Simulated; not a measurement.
# Pt(111) / 1 layer Ir(111) / Pt(111): conductance against the smearing width

A convergence study of Pt(111) / 1 layer Ir(111) / Pt(111) over the smearing width.

Method: plane-wave DFT, PBE, PAW files; ballistic transport by layer matching (Landauer), zero bias.

Most raw output is cut from this account.

## (1) The starting structure

The cell holds 9 atoms: 8 Pt and 1 Ir. Cell: a = 2.773 Å, b = 2.773 Å, c = 20.239 Å, α = 90.0°, β = 90.0°, γ = 120.0°. It derives from Pt and Ir. Regions: lead, 8 atoms (8 Pt); films, 1 atom (1 Ir). The structure is stacked along c, and the current runs across the ab planes.

## (2) Rung 1

This rung of a ladder sets the smearing width to 0.4 eV, coarser than advised. Energies from -0.27 to 0.27 eV in steps of 0.036 eV cover the slope of the Fermi function at 300 K, so the program can form a conductance.

input.yaml reads:

```yaml
crystal:
  lattice:
    - [2.7731313745, 0.0, 0.0]
    - [-1.3865656872, 2.4016022183, 0.0]
    - [0.0, 0.0, 20.2385272598]
  atoms:
    - { symbol: Pt, position: [0.0, 0.0, 0.0559391565] }
    - { symbol: Pt, position: [0.3333333333, 0.6666666667, 0.1678174694] }
    - { symbol: Pt, position: [0.6666666667, 0.3333333333, 0.2796957823] }
    - { symbol: Pt, position: [0.0, 0.0, 0.3915740952] }
    - { symbol: Ir, position: [0.3333333333, 0.6666666667, 0.5] }
    - { symbol: Pt, position: [0.6666666667, 0.3333333333, 0.6084259048] }
    - { symbol: Pt, position: [0.0, 0.0, 0.7203042177] }
    - { symbol: Pt, position: [0.3333333333, 0.6666666667, 0.8321825306] }
    - { symbol: Pt, position: [0.6666666667, 0.3333333333, 0.9440608435] }
kpoints:
  mp_grid: { grid: [13, 13, 2] }
hamiltonian:
  xc: pbe
scf:
  occupations: { method: fermi_dirac, width: 0.4 }
output:
  transmission:
    leads: [[0, 1]]
    kmesh: [20, 20]
    e_range: [-0.27, 0.27]
    de: 0.036
```

Command:

```sh
> dft run input.yaml --threads 4 --pin off --max-ram 8192MiB --backend cpu --events-out ev --progress --plain --runs-dir out
```

Run time: 32 s. Hardware: 4 threads of Arm Neoverse V2, shared host; peak memory 0.8 GiB; 1.8 min of CPU time.

The run finished; it serves as a test, and its numbers are not taken as the result.

## (3) Rung 2

This rung of a ladder sets the smearing width to 0.2 eV, coarser than advised.

Edit input.yaml of step 2 so:

```diff
@@ -20,3 +20,3 @@
 scf:
-  occupations: { method: fermi_dirac, width: 0.4 }
+  occupations: { method: fermi_dirac, width: 0.2 }
 output:
```

Run time: 33 s. Hardware: 4 threads; peak memory 0.78 GiB.

The run finished; it serves as a test, and its numbers are not taken as the result.

## (4) Rung 3

This rung of a ladder sets the smearing width to 0.1 eV.

Edit input.yaml of step 3 so:

```diff
@@ -20,3 +20,3 @@
 scf:
-  occupations: { method: fermi_dirac, width: 0.2 }
+  occupations: { method: fermi_dirac, width: 0.1 }
 output:
```

It took 33 s on 4 threads; peak memory 0.76 GiB; 1.8 min of CPU time.

Numbers from this step:

```
free energy                                                                : -112119.3640 eV
energy at zero smearing                                                    : -112119.1279 eV
Fermi energy                                                               : 23.68 eV
cell area                                                                  : 6.660 Å²
step of the lead's potential                                               : 1.6 meV
ballistic conductance of the lead                                          : 2.01e15 S/m²
estimated errors of the lead's conductance                                 : 0, 5.8, 0.1 % (band edges, k-mesh, distance from neutral)
lead conductance per cell                                                  : 1.725 G₀
conductance of the junction                                                : 1.32e15 S/m²
junction conductance per cell                                              : 1.137 G₀
estimated errors of the junction's conductance                             : 0.7, 0.5, 5.3, 1.3, 0 % (energy step, band edges, k-mesh, leads' steps, distance from neutral)
area resistance that the stack adds (contact term taken off, spin by spin) : 0.2587 fΩ m²
```

Per spin. Table of transmission, zone mean by energy, zero at the Fermi level:

```
energy (eV)  transmission, zone mean
     -0.270                     1.37
     -0.234                     1.39
     -0.198                     1.39
     -0.162                     1.39
     -0.126                     1.35
     -0.090                     1.27
     -0.054                     1.22
     -0.018                     1.14
      0.018                     1.09
      0.054                     1.13
      0.090                     1.07
      0.126                    0.989
      0.162                    0.923
      0.198                    0.879
      0.234                    0.874
      0.270                    0.799
```

The lead's potential steps by 1.6 meV from period to period, small in itself. The program estimates the junction's conductance to 5.3 % from the k-mesh, 0 % from the leads' distance from neutral and 1.3 % from their steps.

## (5) Rung 4

This rung of a ladder sets the smearing width to 0.05 eV.

Edit input.yaml of step 4 so:

```diff
@@ -20,3 +20,3 @@
 scf:
-  occupations: { method: fermi_dirac, width: 0.1 }
+  occupations: { method: fermi_dirac, width: 0.05 }
 output:
```

Run time: 31 s. Hardware: 4 threads; peak memory 0.77 GiB.

This step gave:

```yaml
free_energy: -112119.1774 eV
energy_at_zero_smearing: -112119.1113 eV
step_of_the_lead_s_potential: 2 meV
ballistic_conductance_of_the_lead: 2.04e15 S/m²
estimated_errors_of_the_lead_s_conductance: 0, 5.5, 1.4 % (band edges, k-mesh, distance from neutral)
lead_conductance_per_cell: 1.754 G₀
conductance_of_the_junction: 1.36e15 S/m²
junction_conductance_per_cell: 1.165 G₀
estimated_errors_of_the_junction_s_conductance: 0.4, 1.1, 5, 1.5, 0.8 % (energy step, band edges, k-mesh, leads' steps, distance from neutral)
area_resistance_that_the_stack_adds_contact_term_taken_off_spin_by_spin: 0.2491 fΩ m²
```

The conductance of the junction is 1.4e15 S/m², 2.4 % over the 1.3e15 S/m² of the last finished run, within the error estimates, leads' steps apart, of 5.3 and 5 %.

## (6) Rung 5

This rung of a ladder sets the smearing width to 0.025 eV.

Edit input.yaml of step 5 so:

```diff
@@ -20,3 +20,3 @@
 scf:
-  occupations: { method: fermi_dirac, width: 0.05 }
+  occupations: { method: fermi_dirac, width: 0.025 }
 output:
```

Elapsed: 32 s, on 4 threads; peak memory 0.76 GiB; 1.8 min of CPU time.

Numbers from this step:

```
free energy                                                                : -112119.1272 eV
energy at zero smearing                                                    : -112119.1104 eV
step of the lead's potential                                               : 3.3 meV
estimated errors of the lead's conductance                                 : 0, 5.5, 1.5 % (band edges, k-mesh, distance from neutral)
lead conductance per cell                                                  : 1.758 G₀
junction conductance per cell                                              : 1.171 G₀
estimated errors of the junction's conductance                             : 0.4, 2, 4.9, 2.5, 0.9 % (energy step, band edges, k-mesh, leads' steps, distance from neutral)
area resistance that the stack adds (contact term taken off, spin by spin) : 0.2457 fΩ m²
```

The conductance of the junction is 1.4e15 S/m², 0.58 % over the 1.4e15 S/m² of the last finished run, within the error estimates, leads' steps apart, of 5 and 4.9 %.

## (7) The ladder

Times are for 4 threads of Arm Neoverse V2, shared host. The runs compared:

```
no.  rung (eV)  conductance of the junction (S/m²)  area resistance that the stack adds (contact term taken off, spin by spin) (fΩ m²)  time  memory (GiB)
  1      0.025                             1.36e15                                                                              0.2457  32 s          0.76
  2       0.05                             1.36e15                                                                              0.2491  31 s          0.77
  3        0.1                             1.32e15                                                                              0.2587  33 s          0.76
```

The runs together. The transmission, zone mean by energy, zero at the Fermi level:

```
energy (eV)  0.025   0.05    0.1
     -0.270   1.37   1.37   1.37
     -0.234   1.41   1.41   1.39
     -0.198   1.40   1.39   1.39
     -0.162   1.39   1.38   1.39
     -0.126   1.38   1.38   1.35
     -0.090   1.30   1.30   1.27
     -0.054   1.25   1.23   1.22
     -0.018   1.17   1.16   1.14
      0.018   1.11   1.11   1.09
      0.054   1.14   1.14   1.13
      0.090   1.08   1.08   1.07
      0.126   1.03   1.02  0.989
      0.162  0.947  0.935  0.923
      0.198  0.892  0.889  0.879
      0.234  0.891  0.891  0.874
      0.270  0.817  0.814  0.799
```

## (8) Summary of results

* conductance, smearing width 0.1: 1.323×10¹⁵ S/m²
* conductance, smearing width 0.05: 1.355×10¹⁵ S/m²
* conductance, smearing width 0.025: 1.363×10¹⁵ S/m²

**Reading.** Over the ladder the conductance spans 31 %. Distance from the last rung (0.025, 32 s): 0.4: 24 % in 32 s; 0.2: 9.3 % in 33 s; 0.1: 2.9 % in 33 s; 0.05: 0.57 % in 31 s. From 0.05 on, every rung lies within 2 % of the last, and the time hardly differs. The area resistance, a difference of two terms and so more sensitive, spans 0.246 to 0.259 fΩ m² over the rungs at advised settings. The last rung is a reference, not a proven limit, and errors from the settings that all rungs share don't show in this ladder. Spin-orbit coupling is left out, which matters for Ir and Pt. Ir(111) is stretched by 2.1 % in plane to fit Pt(111).

[Logs are printed without paths, hosts, clocks, repeated set-up lines and the standing remarks that a program may print on its own settings, such as how far it seeks lower states.]

[Hosts, paths, dates, database ids (printed as entryN), source tags and the programs' standing remarks are cut or masked in the printed files.]
